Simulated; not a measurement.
# Thickness series of a ZrN/AlN/Mg junction, part 4 of 7

Wanted: T(E), the conductance and its decay constant for ZrN/AlN/Mg. The lower electrode is ZrN rock salt(111), the upper one Mg hcp(0001); the barrier is AlN wurtzite(0001) (whole bilayers). In the first transport cell, after relaxation, the nearest pair of electrode and barrier is N–Al at 2.61 Å, at a slant, at the lower face and Mg–N at 2.04 Å, along the normal, at the upper one. All share a net of side 3.191 Å, which strains the lower electrode by -1.9 %, the upper one by +0.0 % and the barrier by +1.9 %, against typed lattice constants near PBE's. The first steps treat the bulk electrodes alone.

PBE DFT, plane waves, PAW files (the session's first sound run).

So far, transmission at the Fermi level (a spin, zone mean): step 5 (the open system: T(E)) 3.7e-4. Also channels of the lower lead: step 5 1.38.

### Step 6. Conductance on a fine mesh, atomic planes in the barrier 4, gap between the electrodes 6.96 Å

Level of this step: PBE DFT, plane waves, PAW files; ballistic transmission by layer matching between semi-infinite leads.

System of this step: ZrN/AlN/Mg. The cell holds 30 atoms: 10 N, 7 Zr, 2 Al and 11 Mg. Cell: a = 3.191 Å, b = 3.191 Å, c = 65.349 Å, α = 90.0°, β = 90.0°, γ = 120.0°. Regions: left electrode, 15 atoms (8 N and 7 Zr); barrier, 4 atoms (2 N and 2 Al); right electrode, 11 atoms (11 Mg). Vacuum lies along c.

The conductance needs T(E) within ten thermal energies of the Fermi level, on steps under 1.5 kT, and a finer mesh (30×30), since the current can rest on few wavevectors.

Contents of input.yaml:

```yaml
crystal:
  lattice:
    - [3.191, 0.0, 0.0]
    - [-1.5955, 2.7634870635, 0.0]
    - [0.0, 0.0, 65.3488505738]
  atoms:
    - { symbol: "N", position: [0.66666667, 0.33333333, 0.1071174158] }
    - { symbol: Zr, position: [0.0, 0.0, 0.1277160355] }
    - { symbol: "N", position: [0.33333333, 0.66666667, 0.1483146553] }
    - { symbol: Zr, position: [0.66666667, 0.33333333, 0.168913275] }
    - { symbol: "N", position: [0.0, 0.0, 0.1895118947] }
    - { symbol: Zr, position: [0.33333333, 0.66666667, 0.2101105145] }
    - { symbol: "N", position: [0.66666667, 0.33333333, 0.2307091342] }
    - { symbol: Zr, position: [0.0, 0.0, 0.2513077539] }
    - { symbol: "N", position: [0.33333333, 0.66666667, 0.2719063737] }
    - { symbol: Zr, position: [0.66666667, 0.33333333, 0.2925049934] }
    - { symbol: "N", position: [0.0, 0.0, 0.3131036131] }
    - { symbol: Zr, position: [0.33333333, 0.66666667, 0.3337022329] }
    - { symbol: "N", position: [0.66666667, 0.33333333, 0.3543008526] }
    - { symbol: Zr, position: [0.0, 0.0, 0.3748994723] }
    - { symbol: "N", position: [0.33333333, 0.66666667, 0.3925487105] }
    - { symbol: "N", position: [0.66666667, 0.33333333, 0.4297256759] }
    - { symbol: Al, position: [0.0, 0.0, 0.4207785915] }
    - { symbol: "N", position: [0.0, 0.0, 0.4677942547] }
    - { symbol: Al, position: [0.66666667, 0.33333333, 0.459115885] }
    - { symbol: Mg, position: [0.0, 0.0, 0.4990743851] }
    - { symbol: Mg, position: [0.66666667, 0.33333333, 0.5369439944] }
    - { symbol: Mg, position: [0.0, 0.0, 0.5764927266] }
    - { symbol: Mg, position: [0.66666667, 0.33333333, 0.6160414588] }
    - { symbol: Mg, position: [0.0, 0.0, 0.655590191] }
    - { symbol: Mg, position: [0.66666667, 0.33333333, 0.6951389232] }
    - { symbol: Mg, position: [0.0, 0.0, 0.7346876554] }
    - { symbol: Mg, position: [0.66666667, 0.33333333, 0.7742363876] }
    - { symbol: Mg, position: [0.0, 0.0, 0.8137851198] }
    - { symbol: Mg, position: [0.66666667, 0.33333333, 0.853333852] }
    - { symbol: Mg, position: [0.0, 0.0, 0.8928825842] }
kpoints:
  mp_grid: { grid: [12, 12, 1] }
scf:
  occupations: { method: fermi_dirac, width: 0.1 }
  max_iter: 150
hamiltonian:
  xc: pbe
output:
  transmission:
    kmesh: [30, 30]
    e_range: [-0.26, 0.27]
    de: 0.0375
    leads: [[6, 8], [24, 26]]
```

Run with:

```
$ dft run input.yaml --threads 4 --pin off --max-ram 12288MiB --backend cpu --events-out ev --progress --plain --runs-dir out
```

Numbers of over 12 decimals in the logs are rounded to 6 here.

What it wrote:

```text
[...]
Crystal: 30 atoms, lattice volume = 576.265 Å³
Basis set: ecut = 420 eV, 11415 PW (Γ)
Bands: 155, of which v1, the nominal top of the filled ones, is band 125 counted from 1 (124 counted from 0)
Symmetry: 6 space group operations
[...]
k-points: 19 of 144 (time reversal used)
[...]
SCF iter   1: F=—  HF=-55395.206938 eV  |F-HF|=—  |Δ(HF+E_count)|=         —  Δρ=2.49e-2  dr2=1.79e3  ethr=1.77e-3  ⟨swp⟩=10.9  Hψ=15326  notcnv=0  defer=13
[...]
SCF iter  11: F=-55389.970192 eV  HF=-55389.970192 eV  |F-HF|=7.47e-8  |Δ(HF+E_count)|=   1.85e-8  Δρ=1.45e-6  dr2=8.74e-8  ethr=4.00e-11  ⟨swp⟩=25.0  Hψ=13472  notcnv=0
SCF 1 converged in 11 iterations: F = -55389.970192 eV  dr2 = 8.74e-8
[...]
transmission: 452 of 4459 steps passed
transmission: 893 of 4459 steps passed
[...]
transmission: 4459 of 4459 steps passed
SCF converged after 11 iterations
Free energy (F): -55389.970192 eV
[...]
Internal energy: -55389.609351 eV  (E = F + TS)
E sigma→0 (E₀):  -55389.789772 eV
Entropy (-TS):   -0.360841 eV (-12.028 meV/atom)
Fermi energy:    7.166894 eV
[...]
--- Band table (eV; the first three rows and the last of 19) ---
  k-point 0: bands = [... 121 lower, 6.5457, 6.7943, 6.8422, 6.8422, 7.1595, 7.1595, 7.2737, 7.4440, ... 26 higher]
  k-point 1: bands = [... 121 lower, 6.5499, 6.6719, 6.8353, 6.8513, 7.1472, 7.2572, 7.2975, 7.5607, ... 26 higher]
  k-point 2: bands = [... 121 lower, 6.0765, 6.4512, 6.8334, 6.8729, 7.0270, 7.4446, 7.5136, 7.7446, ... 26 higher]
  k-point 18: bands = [... 121 lower, 7.0964, 7.1747, 7.1768, 7.2949, 7.5327, 7.5667, 7.6341, 7.9729, ... 26 higher]
--- Transmission ---
  basis      : 85 plane waves across, 49 finite elements along
  points     : 91, standing for a mesh of 30 x 30
  filling    : by the input's occupations and mesh, since the crystals that have channels conduct as metals do. If one of these is a semiconductor, that mesh has misplaced its level
[...]
filled         : 13.1 meV under the level at which it is neutral
    channels       : 1.286667e0 a spin
    conductance    : 1.1387e15 S/m² at 300 K; may be off by some 0.0 % by where its bands' edges are placed, 3.1 % from the k-mesh, 0.7 % from the distance to neutral
    slowest decay  : 0.1623 /Å at (0.3333, 0.3000)
[...]
filled         : 43.2 meV under the level at which it is neutral
    channels       : 8.877778e-1 a spin
[...]
slowest decay  : 0.0141 /Å at (0.3000, 0.0000)
  junction   : crystal 0 to crystal 1, 16.26 to 42.25 Å
    transmission   : 9.294511e-3 a spin
    conductance    : 8.1010e12 S/m² at 300 K (7.9807e12 on every other point, 8.1300e12 on every other energy)
    error estimate : 0.4 % from the energy spacing and 0.0 % from band edges of the leads and from resonances (wavevectors taken as independent; lower de), 5.3 % from the k-mesh, 22.5 % from the steps of its leads' Hamiltonians or their offsets (lay more layers), 0.6 % from the distance to neutral
    resistance     : 1.2235e-1 Ω µm² beyond half of each lead's own
```

Elapsed: 3.5 min, on 4 threads of Arm Neoverse V1, shared host; peak memory 2.6 GiB.

This step gave:

```
free energy                                         : -55389.9702 eV
Fermi energy                                        : 7.167 eV
transmission at the Fermi level (a spin, zone mean) : 0.009295
channels of the lower lead                          : 1.287
channels of the upper lead                          : 0.8878
ballistic conductance of the lower lead             : 1.14e15 S/m²
potential step in the upper lead                    : 16.5 meV
ballistic conductance of the upper lead             : 7.64e14 S/m²
junction conductance                                : 8.10e12 S/m²
error estimates by source, in the log's order       : 0.4, 0, 5.3, 22.5, 0.6 %
resistance-area product beyond the leads            : 0.1224 Ω um²
```

One spin. Table of transmission, zone mean by energy, zero at the Fermi level:

```
energy (eV)  transmission, zone mean
     -0.260                  0.00806
     -0.223                  0.00835
     -0.185                  0.00859
     -0.147                  0.00887
     -0.110                  0.00902
     -0.072                  0.00901
     -0.035                  0.00906
      0.003                  0.00929
      0.040                  0.00935
      0.077                  0.00923
      0.115                  0.00914
      0.152                  0.00917
      0.190                  0.00928
      0.228                  0.00897
      0.265                  0.00881
```

One spin. The open channels, zone mean by energy, zero at the Fermi level:

```
energy (eV)  lower lead  upper lead
     -0.260        1.15       0.828
     -0.223        1.19       0.854
     -0.185         1.2       0.874
     -0.147        1.23       0.881
     -0.110        1.23       0.841
     -0.072        1.25       0.868
     -0.035        1.28       0.828
      0.003        1.29       0.888
      0.040        1.33       0.888
      0.077        1.37       0.914
      0.115        1.35       0.894
      0.152        1.33       0.948
      0.190        1.43       0.974
      0.228        1.44       0.983
      0.265        1.49       0.983
```

Transmission over k1 and k2. At 0.0025 eV from the Fermi level.

Ten even steps from '_' (0.0000) to '@' (0.0866), each cell a mean:
```
::::..______________________..::::....____________________..
....______________________________..________________________
________..__________________________________________________
____________________________________________________________
________________....______....______________________________
______________::::::..____..::::::__________________________
______________..::::::..::::::::::..________________________
______________..__..::--==++==--::..________________________
______________..__..====++******++==::__..______________....
::..__________::....--++**%%@@%%##++==....::..__________..::
::::..__________::::::==**%%@@@@@@##++--::::::______..__..::
::::..__________::::..::==**%%@@@@%%**==--..::::__________..
......______________..__--==++**####**++==..__..____________
__________________________..--==++++====--..__..____________
__________________________..::::::----::::::....____________
____________________________::::::..____..::::::____________
________________________________::..____....::______________
____________________________________________________________
____________________________________________________________
____________________________________________________________
::..____________________....::::________________________..::
::::..____________________..::::::..____________________..::
```
Columns: k1 (b1) from -0.5 to 0.467; rows upwards: k2 (b2) from -0.5 to 0.467.

G = 8.1e12 S/m² (1/G = 0.123 Ω µm²). The largest error estimate is 22 %, from the leads' potential steps. In the worse lead the potential repeats within 61 meV, which the program flags as too much for a lead, so G carries that doubt. By hand, Landauer's formula with T at one energy: G = (e²/h) ΣT / A = 3.874e-5 S × 0.0186 / 8.818 Å² = 8.2e12 S/m², with T summed over both spins. The printed value averages T over the Fermi window and is 0.99 times this.

### Step 7. Conductance, 34 atoms

System of this step: ZrN/AlN/Mg. The cell holds 34 atoms: 12 N, 7 Zr, 4 Al and 11 Mg. Cell: a = 3.191 Å, b = 3.191 Å, c = 70.310 Å, α = 90.0°, β = 90.0°, γ = 120.0°. Regions: left electrode, 15 atoms (8 N and 7 Zr); barrier, 8 atoms (4 N and 4 Al); right electrode, 11 atoms (11 Mg). Vacuum lies along c.

Barrier layers are added or taken out in the middle, and the relaxed faces stay.

Contents of input.yaml:

```yaml
crystal:
  lattice:
    - [3.191, 0.0, 0.0]
    - [-1.5955, 2.7634870635, 0.0]
    - [0.0, 0.0, 70.3102639193]
  atoms:
    - { symbol: "N", position: [0.66666667, 0.33333333, 0.0995587217] }
    - { symbol: Zr, position: [0.0, 0.0, 0.1187038088] }
    - { symbol: "N", position: [0.33333333, 0.66666667, 0.1378488958] }
    - { symbol: Zr, position: [0.66666667, 0.33333333, 0.1569939829] }
    - { symbol: "N", position: [0.0, 0.0, 0.1761390699] }
    - { symbol: Zr, position: [0.33333333, 0.66666667, 0.195284157] }
    - { symbol: "N", position: [0.66666667, 0.33333333, 0.214429244] }
    - { symbol: Zr, position: [0.0, 0.0, 0.233574331] }
    - { symbol: "N", position: [0.33333333, 0.66666667, 0.2527194181] }
    - { symbol: Zr, position: [0.66666667, 0.33333333, 0.2718645051] }
    - { symbol: "N", position: [0.0, 0.0, 0.2910095922] }
    - { symbol: Zr, position: [0.33333333, 0.66666667, 0.3101546792] }
    - { symbol: "N", position: [0.66666667, 0.33333333, 0.3292997663] }
    - { symbol: Zr, position: [0.0, 0.0, 0.3484448533] }
    - { symbol: "N", position: [0.33333333, 0.66666667, 0.3648486806] }
    - { symbol: "N", position: [0.66666667, 0.33333333, 0.3994022695] }
    - { symbol: Al, position: [0.0, 0.0, 0.3910865322] }
    - { symbol: "N", position: [0.0, 0.0, 0.4347845556] }
    - { symbol: Al, position: [0.66666667, 0.33333333, 0.4265834116] }
    - { symbol: "N", position: [0.66666667, 0.33333333, 0.4700773824] }
    - { symbol: Al, position: [0.0, 0.0, 0.4619530943] }
    - { symbol: "N", position: [0.0, 0.0, 0.5053491228] }
    - { symbol: Al, position: [0.66666667, 0.33333333, 0.4972831385] }
    - { symbol: Mg, position: [0.0, 0.0, 0.5344219843] }
    - { symbol: Mg, position: [0.66666667, 0.33333333, 0.569619341] }
    - { symbol: Mg, position: [0.0, 0.0, 0.606377334] }
    - { symbol: Mg, position: [0.66666667, 0.33333333, 0.6431353271] }
    - { symbol: Mg, position: [0.0, 0.0, 0.6798933201] }
    - { symbol: Mg, position: [0.66666667, 0.33333333, 0.7166513131] }
    - { symbol: Mg, position: [0.0, 0.0, 0.7534093062] }
    - { symbol: Mg, position: [0.66666667, 0.33333333, 0.7901672992] }
    - { symbol: Mg, position: [0.0, 0.0, 0.8269252922] }
    - { symbol: Mg, position: [0.66666667, 0.33333333, 0.8636832852] }
    - { symbol: Mg, position: [0.0, 0.0, 0.9004412783] }
kpoints:
  mp_grid: { grid: [12, 12, 1] }
scf:
  occupations: { method: fermi_dirac, width: 0.1 }
  max_iter: 150
hamiltonian:
  xc: pbe
output:
  transmission:
    kmesh: [30, 30]
    e_range: [-0.26, 0.27]
    de: 0.0375
    leads: [[6, 8], [28, 30]]
```

What it wrote:

```text
[...]
Crystal: 34 atoms, lattice volume = 620.016 Å³
Basis set: ecut = 420 eV, 12235 PW (Γ)
Bands: 167, of which v1, the nominal top of the filled ones, is band 133 counted from 1 (132 counted from 0)
Symmetry: 6 space group operations
[...]
k-points: 19 of 144 (time reversal used)
[...]
SCF iter   1: F=—  HF=-57244.116965 eV  |F-HF|=—  |Δ(HF+E_count)|=         —  Δρ=2.50e-2  dr2=2.21e3  ethr=1.77e-3  ⟨swp⟩=11.0  Hψ=17178  notcnv=0  defer=31
[...]
SCF iter  12: F=-57238.435035 eV  HF=-57238.435035 eV  |F-HF|=2.91e-8  |Δ(HF+E_count)|=   3.62e-8  Δρ=1.00e-6  dr2=3.50e-8  ethr=3.76e-11  ⟨swp⟩=3.3  Hψ=6290  notcnv=0
SCF 1 converged in 12 iterations: F = -57238.435035 eV  dr2 = 3.50e-8
[...]
transmission: 515 of 5096 steps passed
transmission: 1027 of 5096 steps passed
[...]
transmission: 5096 of 5096 steps passed
SCF converged after 12 iterations
Free energy (F): -57238.435035 eV
[...]
Internal energy: -57238.074105 eV  (E = F + TS)
E sigma→0 (E₀):  -57238.254570 eV
Entropy (-TS):   -0.360929 eV (-10.616 meV/atom)
Fermi energy:    7.220639 eV
[...]
--- Band table (eV; the first three rows and the last of 19) ---
  k-point 0: bands = [... 129 lower, 6.6109, 6.8473, 6.8959, 6.8959, 7.2132, 7.2132, 7.3330, 7.4964, ... 30 higher]
  k-point 1: bands = [... 129 lower, 6.6045, 6.7347, 6.8890, 6.9042, 7.2013, 7.3116, 7.3512, 7.6264, ... 30 higher]
  k-point 2: bands = [... 129 lower, 6.1359, 6.5057, 6.8872, 6.9282, 7.0818, 7.4983, 7.5673, 7.7983, ... 30 higher]
  k-point 18: bands = [... 129 lower, 7.1502, 7.2281, 7.2305, 7.3488, 7.5860, 7.6203, 7.6869, 8.0262, ... 30 higher]
--- Transmission ---
  basis      : 85 plane waves across, 56 finite elements along
  points     : 91, standing for a mesh of 30 x 30
[...]
filled         : 13.1 meV under the level at which it is neutral
    channels       : 1.286667e0 a spin
[...]
slowest decay  : 0.1623 /Å at (0.3333, 0.3000)
[...]
filled         : 43.3 meV under the level at which it is neutral
    channels       : 8.877778e-1 a spin
[...]
slowest decay  : 0.0141 /Å at (0.3000, 0.0000)
  junction   : crystal 0 to crystal 1, 16.26 to 47.21 Å
    transmission   : 3.637292e-4 a spin
[...]
resistance     : 3.1266e0 Ω µm² beyond half of each lead's own
```

It took 3.9 min on 4 threads; peak memory 3 GiB; 14 min of CPU time.

Numbers from this step:

- free energy: -57238.4350 eV
- Fermi energy: 7.221 eV
- transmission at the Fermi level (a spin, zone mean): 3.64e-4
- potential step in the upper lead: 16.6 meV
- junction conductance: 3.20e11 S/m²
- error estimates by source, in the log's order: 0.2, 0, 5.9, 14.9, 3.2 %
- resistance-area product beyond the leads: 3.127 Ω um²

One spin. The transmission, zone mean by energy, zero at the Fermi level:

```
energy (eV)  transmission, zone mean
     -0.260                   4.0e-4
     -0.223                   4.1e-4
     -0.185                   4.2e-4
     -0.147                   4.0e-4
     -0.110                   4.0e-4
     -0.072                   3.8e-4
     -0.035                   3.7e-4
      0.003                   3.6e-4
      0.040                   3.5e-4
      0.077                   3.4e-4
      0.115                   3.3e-4
      0.152                   3.2e-4
      0.190                   3.1e-4
      0.228                   3.0e-4
      0.265                   2.9e-4
```

One spin. The open channels, zone mean by energy, zero at the Fermi level:

(Unchanged from step 6.)

Transmission over k1 and k2. At 0.0025 eV from the Fermi level.

Values in units of 1e-3, 12 rows by 16 columns, each cell a mean:
```
0.5 0.2 0.1 0.1 0.0 0.1 0.1 0.2 0.4 0.4 0.1 0.0 0.0 0.0 0.1 0.3
0.1 0.2 0.4 0.2 0.1 0.0 0.1 0.2 0.3 0.2 0.1 0.0 0.0 0.0 0.0 0.0
0.0 0.1 0.1 0.0 0.0 0.0 0.0 0.0 0.0 0.1 0.1 0.0 0.0 0.0 0.0 0.0
0.0 0.0 0.0 0.0 0.0 0.2 0.3 0.3 0.1 0.0 0.0 0.0 0.0 0.0 0.0 0.0
0.1 0.2 0.1 0.0 0.0 0.6 2.0 3.2 2.0 0.6 0.0 0.0 0.1 0.2 0.1 0.3
0.5 0.2 0.3 0.0 0.0 0.5 2.6 6.8 7.4 3.2 0.6 0.1 0.0 0.3 0.2 0.5
0.5 0.3 0.2 0.2 0.0 0.1 0.8 3.3 6.2 4.6 1.6 0.2 0.0 0.1 0.3 0.2
0.1 0.1 0.0 0.1 0.1 0.0 0.0 0.4 1.3 1.7 0.8 0.2 0.0 0.0 0.1 0.1
0.0 0.0 0.0 0.0 0.0 0.1 0.0 0.0 0.1 0.1 0.1 0.0 0.0 0.0 0.1 0.0
0.0 0.0 0.0 0.0 0.0 0.0 0.2 0.2 0.1 0.0 0.0 0.0 0.0 0.2 0.2 0.1
0.1 0.0 0.0 0.0 0.0 0.0 0.1 0.2 0.3 0.2 0.1 0.1 0.1 0.3 0.3 0.1
0.5 0.3 0.0 0.0 0.0 0.0 0.2 0.5 0.5 0.2 0.1 0.0 0.0 0.1 0.1 0.5
```
Columns: k1 (b1) from -0.5 to 0.467; rows upwards: k2 (b2) from -0.5 to 0.467.

G = 3.2e11 S/m² (1/G = 3.13 Ω µm²), 0.039 times the step before of this kind. The largest error estimate is 15 %, from the leads' potential steps. In the worse lead the potential repeats within 61 meV, which the program flags as too much for a lead, so G carries that doubt.

(Continued in part 5 of 7.)

[Logs are printed without paths, hosts, clocks, repeated set-up lines and the standing remarks that a program may print on its own settings, such as how far it seeks lower states.]

[Hosts, paths, dates, database ids (printed as entryN), source tags and the programs' standing remarks are cut or masked in the printed files.]
